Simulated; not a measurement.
# Gaps and decay in SnSe2/CdBr2 stacks, part 3 of 5

Aim: gap, minibands and decay constants of SnSe2/CdBr2 superlattices of several periods. The crystals are SnSe2 1T layers and CdBr2 1T layers, on a common net of side 3.84 Å (+0.0 % and -4.0 % against typed lattice constants near PBE's). Layer spacings come from each crystal relaxed along the normal on that net, and the joins take the mean spacing. The stacks are then relaxed. The first steps treat the bulk crystals alone. r2SCAN has lattice constants of its own, so the true strain differs.

r2SCAN+D3(BJ) DFT, plane waves, PAW files (the session's first sound run).

So far, gap on path (eV): step 3 (band edges, strain 0, crystal SnSe2 1T layers) 0.890; step 5 (the bulk crystal and its band edges, strain -0.04, crystal CdBr2 1T layers) 3.51.

**7. Band edges of the superlattice, atomic layers of each crystal 9×3**

This step: r2SCAN DFT, plane waves, PAW files.

The band edges of this cell are searched, off the mesh as well. The next step's energy window follows from its gap.

The input, input.yaml:

```yaml
crystal:
  lattice:
    - [3.84, 0.0, 0.0]
    - [-1.92, 3.3255375505, 0.0]
    - [0.0, 0.0, 25.0916803443]
  atoms:
    - { symbol: Se, position: [0.3333333333, 0.6666666667, 0.0014007828] }
    - { symbol: Sn, position: [0.0, 0.0, 0.0638480907] }
    - { symbol: Se, position: [0.6666666667, 0.3333333333, 0.1263386542] }
    - { symbol: Se, position: [0.3333333333, 0.6666666667, 0.2471027604] }
    - { symbol: Sn, position: [0.0, 0.0, 0.3095488533] }
    - { symbol: Se, position: [0.6666666667, 0.3333333333, 0.3719949463] }
    - { symbol: Se, position: [0.3333333333, 0.6666666667, 0.4927590524] }
    - { symbol: Sn, position: [0.0, 0.0, 0.555249616] }
    - { symbol: Se, position: [0.6666666667, 0.3333333333, 0.6176969239] }
    - { symbol: Br, position: [0.3333333333, 0.6666666667, 0.7443763379] }
    - { symbol: Cd, position: [0.0, 0.0, 0.8095488533] }
    - { symbol: Br, position: [0.6666666667, 0.3333333333, 0.8747213687] }
kpoints:
  mp_grid: { grid: [8, 8, 2] }
  band_path: { path: [VBM, CBM], npoints: 24 }
scf:
  occupations: { method: fixed }
  max_iter: 120
hamiltonian:
  xc: r2scan
output:
  eigenvalues: true
  write_potential: true
  write_density: true
  volumetric_format: npy
  elf: true
```

Run with:

```bash
dft run input.yaml --threads 4 --pin off --max-ram 10240MiB --backend cpu --events-out ev --progress --plain --runs-dir out
```

Numbers of over 12 decimals in the logs are rounded to 6 here.

What it wrote:

```text
[...]
Crystal: 12 atoms, lattice volume = 320.422 Å³
Basis set: ecut = 500 eV, 8005 PW (Γ), exchange–correlation on 120×120×768 points (64 copies of the dense FFT grid, shifted against one another)
Bands: 104, of which v1, the nominal top of the filled ones, is band 86 counted from 1 (85 counted from 0)
Symmetry: 12 space group operations
[...]
k-points: 20 of 128
[...]
SCF iter   1: F=—  HF=-64845.424385 eV  |F-HF|=—  |Δ(HF+E_count)|=         —  Δρ=5.97e-3  dr2=1.87e-1  dr2_τ=4.10e-2  ethr=1.77e-3  ⟨swp⟩=4.5  Hψ=6478  notcnv=0  defer=306
[...]
SCF iter   8: F=-64845.477507 eV  HF=-64845.477507 eV  |F-HF|=1.91e-9  |Δ(HF+E_count)|=   2.38e-7  Δρ=2.52e-6  dr2=1.83e-8  dr2_τ=1.06e-9  ethr=5.81e-11  ⟨swp⟩=11.6  Hψ=9764  notcnv=0
SCF 1 converged in 8 iterations: F = -64845.477507 eV  dr2 = 1.83e-8
[...]
SCF converged after 8 iterations
Free energy (F): -64845.477507 eV
[...]
Internal energy: -64845.477507 eV  (E = F + TS)
E sigma→0 (E₀):  -64845.477507 eV
Fermi energy:    6.908808 eV
[...]
--- Band table (eV; the first three rows and the last of 20) ---
  k-point 0: bands = [... 82 lower, 6.7375, 6.7375, 6.7897, 6.7897, 8.5097, 9.1466, 9.4921, 10.2031, ... 14 higher]
  k-point 1: bands = [... 82 lower, 6.7385, 6.7385, 6.7893, 6.7893, 8.6254, 8.9743, 9.5896, 10.1724, ... 14 higher]
  k-point 2: bands = [... 82 lower, 6.7448, 6.8186, 6.8360, 6.9088, 9.3428, 9.4784, 9.6370, 10.4007, ... 14 higher]
  k-point 19: bands = [... 82 lower, 6.0111, 6.1820, 6.4046, 6.5419, 8.7073, 9.0033, 9.3464, 10.5965, ... 14 higher]
```

The job ended after 81 s (4 threads of Intel Xeon Platinum 8488C (Sapphire Rapids), shared host; peak memory 2.2 GiB).

This step gave:

| Quantity | Value |
| --- | --- |
| free energy | -64845.4775 eV |
| gap on the k-mesh | 1.060 eV |
| gap on path | 1.052 eV, by band count; negative where bands overlap |
| edge places on path | 0, 0.6250 1/A along the path |

The electronic bands at the labelled points (eV, zero at the Fermi level (highest filled level under fixed occupations); v1 is the highest filled band, c1 the lowest empty one):

| point | v4 | v3 | v2 | v1 | c1 | c2 | c3 | c4 |
| --- | --- | --- | --- | --- | --- | --- | --- | --- |
| VBM | -0.18 | -0.12 | -0.08 | 0.01 | 2.46 | 2.57 | 2.72 | 3.57 |
| halfway | -0.40 | -0.31 | -0.25 | -0.13 | 1.48 | 1.75 | 1.92 | 3.61 |
| CBM | -0.66 | -0.55 | -0.39 | -0.25 | 1.06 | 1.15 | 1.37 | 3.15 |

Electrostatic potential energy in the ca plane at fractional y = 0.000, with atoms of Sn and Cd within 0.2 Å of it. With pseudopotentials it is smooth inside the atoms' cores, unlike the true potential.

Values in eV, 6 rows by 16 columns, each cell a mean:
```
  9  12  12   8  -2  -1   7  12  13  11  -4 -13   3  12  13  12
  9  12  12   9   1   0   9  12  13  11   6   0   8  11  13  11
  6  11  11   6   9   9   6  11  12   8   9  10   8   9  12   9
  7  11  11   7   8   8   7  11  12   9   9   8   8  10  12  10
  9  12  12   9  -3  -4   9  12  13  11   3  -6   7  12  13  12
  8  12  12   8   1   2   7  12  13  11  -5 -13   1  12  13  12
```
Columns run along c (16.0 Å, from fractional 0.36 to 1.00 of the cell; values clipped at the 3rd and 97th percentile), rows up along a (3.8 Å). Atoms in or near the plane, at fractional coordinates: Sn at (0.56, 0.00), Cd at (0.81, 0.00).

ELF in the ca plane at fractional y = 0.000, with atoms of Sn and Cd within 0.2 Å of it. It is the smooth field of the valence electrons, not physical close to the nuclei.

Ten even steps from '0' (0.00) to '9' (0.72), each cell a mean:
```
23310023210000000233100232100000002331002321
34332233431000012343322334310000123433223343
77533346776300256775333467763001567753334677
98742368999610389987423589996103899874235899
99731258999710499997312589997204999973125899
99742268999610499997422589997104899974225899
88643357887410368886433578875102688864335788
55433335543100124554333355431001245543333455
23320133310000001233201333100000012332013331
23300023210000000133000232100000001330002321
```
Columns run along c (16.0 Å, from fractional 0.00 to 0.64 of the cell), rows up along a (3.8 Å). Atoms in or near the plane, at fractional coordinates: Sn at (0.06, 0.00), Sn at (0.31, 0.00), Sn at (0.56, 0.00).

Valence density in the ca plane at fractional y = 0.000, with atoms of Sn and Cd within 0.2 Å of it. It is the smooth field of the valence electrons, not physical close to the nuclei.

Ten steps, logarithmic in the rise over the least value, from '0' (0 e/Å³) to '9' (23 e/Å³), each cell a mean:
```
10000000001368752100000000002689741000000000
10000000001235431100000000001356421000000000
11000000011112211110000000111122111100000000
11100000111111111111000001111100011111000001
11110001111110011111000001221100011211000011
11100001111110011111000001111100011111000011
11100000111111111111000001111111111110000001
10000000001123321100000000001234311000000000
10000000001256642100000000002578631000000000
10000000001368852100000000003699841000000000
```
Columns run along c (16.0 Å, from fractional 0.36 to 1.00 of the cell), rows up along a (3.8 Å). Atoms in or near the plane, at fractional coordinates: Sn at (0.56, 0.00), Cd at (0.81, 0.00).

The searched edges give 1.05 eV, against 1.06 eV on the mesh.

**8. Minibands and complex bands along the stacking, atomic layers of each crystal 9×3, gap between the searched band edges 1.05247 eV**

This step: r2SCAN DFT, plane waves, PAW files; complex bands by layer matching along the plane's normal.

The whole cell is now the period, so open channels are minibands and Im kz is the decay through the stack.

Edit input.yaml of step 7 so:

```diff
@@ -20,3 +20,2 @@
   mp_grid: { grid: [8, 8, 2] }
-  band_path: { path: [VBM, CBM], npoints: 24 }
 scf:
@@ -28,5 +27,6 @@
   eigenvalues: true
-  write_potential: true
-  write_density: true
-  volumetric_format: npy
-  elf: true
+  transmission:
+    leads: [[0, 0]]
+    kpoints: [[0.0, 0.0], [0.0, 0.4844]]
+    e_range: [-1.5, 2.55]
+    de: 0.06
```

What it wrote:

```text
[...]
Crystal: 12 atoms, lattice volume = 320.422 Å³
Basis set: ecut = 500 eV, 8005 PW (Γ), exchange–correlation on 120×120×768 points (64 copies of the dense FFT grid, shifted against one another)
Bands: 104, of which v1, the nominal top of the filled ones, is band 86 counted from 1 (85 counted from 0)
Symmetry: 12 space group operations
[...]
k-points: 20 of 128
[...]
SCF iter   1: F=—  HF=-64845.424385 eV  |F-HF|=—  |Δ(HF+E_count)|=         —  Δρ=5.97e-3  dr2=1.87e-1  dr2_τ=4.10e-2  ethr=1.77e-3  ⟨swp⟩=4.5  Hψ=6478  notcnv=0  defer=306
[...]
SCF iter   8: F=-64845.477507 eV  HF=-64845.477507 eV  |F-HF|=1.91e-9  |Δ(HF+E_count)|=   2.38e-7  Δρ=2.52e-6  dr2=1.83e-8  dr2_τ=1.06e-9  ethr=5.81e-11  ⟨swp⟩=11.6  Hψ=9764  notcnv=0
SCF 1 converged in 8 iterations: F = -64845.477507 eV  dr2 = 1.83e-8
[...]
transmission: 36 of 72 steps passed
transmission: 72 of 72 steps passed
SCF converged after 8 iterations
Free energy (F): -64845.477507 eV
[...]
Internal energy: -64845.477507 eV  (E = F + TS)
E sigma→0 (E₀):  -64845.477507 eV
Fermi energy:    6.908808 eV
[...]
--- Band table (eV; the first three rows and the last of 20) ---
  k-point 0: bands = [... 82 lower, 6.7375, 6.7375, 6.7897, 6.7897, 8.5097, 9.1466, 9.4921, 10.2031, ... 14 higher]
  k-point 1: bands = [... 82 lower, 6.7385, 6.7385, 6.7893, 6.7893, 8.6254, 8.9743, 9.5896, 10.1724, ... 14 higher]
  k-point 2: bands = [... 82 lower, 6.7448, 6.8186, 6.8360, 6.9088, 9.3428, 9.4784, 9.6370, 10.4007, ... 14 higher]
  k-point 19: bands = [... 82 lower, 6.0111, 6.1820, 6.4046, 6.5419, 8.7073, 9.0033, 9.3464, 10.5965, ... 14 higher]
--- Transmission ---
  basis      : 127 plane waves across, 36 finite elements along
  points     : 2, as listed
  energies   : 68 from -1.500000 to 2.520000 eV about the Fermi level, 0.060000 eV apart; the leads are filled to 0.530163 eV, and channels, transmission and decay are at 0.540000 eV
  crystal 0  : Br2Cd1Se6Sn3, at the sites [0, 0], period 25.0917 Å: whole cells are its period
    offset         : up to 0.0000 Å between an atom of the period and one for which it stands
    channels       : 0.000000e0 a spin
    conductance    : none, the energies end too early or step too widely for 300 K: set another output.transmission.e_range or a lower de, or, where they end at an eighth of basis.ecutwfc, a higher one
    slowest decay  : 0.1474 /Å at (0.0000, 0.0000)
```

It took 25 s on 4 threads; peak memory 2.2 GiB; 85 s of CPU time.

This step gave:

```yaml
decay_constant_at_the_filling_level_zone_centre: 0.1474 Å⁻¹
decay_constant_at_the_filling_level_slowest_listed_point: 0.1474 Å⁻¹
```

Lower lead, k parallel (0, 0); values up to 0.7182 1/Å, a degenerate pair printed once or twice; energies at which all values exceed this have no row. Im kz of the slowest decaying states against energy, zero at the highest filled level on the SCF mesh:

| energy (eV) | decay 1 (Å⁻¹) | decay 2 (Å⁻¹) |
| --- | --- | --- |
| -1.50 | 0.0458 | - |
| -1.38 | 0.0597 | - |
| -1.26 | 0.0587 | 0.688 |
| -1.20 | 0.0534 | 0.627 |
| -1.08 | 0.0234 | 0.559 |
| -0.96 | 0.534 | - |
| -0.84 | 0.0241 | 0.470 |
| -0.72 | 0.0559 | 0.360 |
| -0.66 | 0.0620 | 0.248 |
| -0.54 | 0.0647 | 0.184 |
| -0.42 | 0.0533 | 0.292 |
| -0.30 | 0.258 | - |
| -0.18 | 0.0431 | 0.143 |
| -0.06 | 0.0878 | 0.307 |
| 0.00 | 0.100 | 0.372 |
| 0.12 | 0.118 | 0.450 |
| 0.24 | 0.131 | 0.501 |
| 0.36 | 0.140 | 0.538 |
| 0.48 | 0.145 | 0.567 |
| 0.54 | 0.147 | 0.579 |
| 0.66 | 0.150 | 0.600 |
| 0.78 | 0.150 | 0.616 |
| 0.90 | 0.147 | 0.630 |
| 1.02 | 0.142 | 0.641 |
| 1.08 | 0.139 | 0.646 |
| 1.20 | 0.129 | 0.654 |
| 1.32 | 0.115 | 0.661 |
| 1.44 | 0.0928 | 0.666 |
| 1.56 | 0.0507 | 0.670 |
| 1.68 | 0.672 | - |
| 1.74 | 0.0293 | 0.673 |
| 1.86 | 0.0534 | 0.674 |
| 1.98 | 0.0456 | 0.674 |
| 2.10 | 0.673 | - |
| 2.22 | 0.672 | - |
| 2.28 | 0.0363 | 0.671 |
| 2.40 | 0.0568 | 0.668 |
| 2.52 | 0.0474 | 0.664 |

Lower lead, k parallel (0, 0.4844); values up to 0.7182 1/Å, a degenerate pair printed once or twice; energies at which all values exceed this have no row. The Im kz of the slowest decaying states by energy, zero at the highest filled level on the SCF mesh:

| energy (eV) | decay 1 (Å⁻¹) | decay 2 (Å⁻¹) | decay 3 (Å⁻¹) | decay 4 (Å⁻¹) |
| --- | --- | --- | --- | --- |
| -1.50 | 0.153 | 0.194 | 0.260 | - |
| -1.32 | 0.167 | 0.187 | 0.248 | - |
| -1.20 | 0.160 | 0.178 | 0.276 | - |
| -1.02 | 0.103 | 0.141 | 0.281 | - |
| -0.84 | 0.124 | 0.131 | 0.261 | - |
| -0.72 | 0.0271 | 0.133 | 0.230 | - |
| -0.54 | 0.0867 | 0.143 | 0.176 | - |
| -0.36 | 0.107 | 0.188 | 0.205 | - |
| -0.24 | 0.0977 | 0.205 | 0.216 | - |
| -0.06 | 0.220 | 0.227 | 0.273 | - |
| 0.00 | 0.224 | 0.229 | 0.297 | - |
| 0.12 | 0.228 | 0.232 | 0.334 | - |
| 0.24 | 0.231 | 0.232 | 0.362 | - |
| 0.42 | 0.228 | 0.230 | 0.394 | - |
| 0.60 | 0.218 | 0.224 | 0.419 | - |
| 0.78 | 0.198 | 0.210 | 0.439 | - |
| 0.90 | 0.173 | 0.194 | 0.450 | - |
| 1.08 | 0.168 | 0.464 | - | - |
| 1.26 | 0.142 | 0.155 | 0.475 | - |
| 1.38 | 0.109 | 0.154 | 0.481 | - |
| 1.56 | 0.202 | 0.206 | 0.488 | - |
| 1.74 | 0.228 | 0.229 | 0.493 | - |
| 1.86 | 0.238 | 0.241 | 0.496 | - |
| 2.04 | 0.246 | 0.254 | 0.499 | - |
| 2.22 | 0.250 | 0.264 | 0.501 | - |
| 2.34 | 0.249 | 0.268 | 0.501 | - |
| 2.52 | 0.245 | 0.274 | 0.501 | 0.700 |

At the listed wavevectors the last open channel is at -0.24 eV and the next at +1.08 eV on the grid. At +0.54 eV, the grid energy nearest the filling level (the middle of the gap on the SCF mesh), the slowest state at the listed wavevectors decays with κ = 0.147 Å⁻¹, its amplitude falling by e over 6.8 Å.

(Continued in part 4 of 5.)

[Logs are printed without paths, hosts, clocks, repeated set-up lines and the standing remarks that a program may print on its own settings, such as how far it seeks lower states.]

[Hosts, paths, dates, database ids (printed as entryN), source tags and the programs' standing remarks are cut or masked in the printed files.]
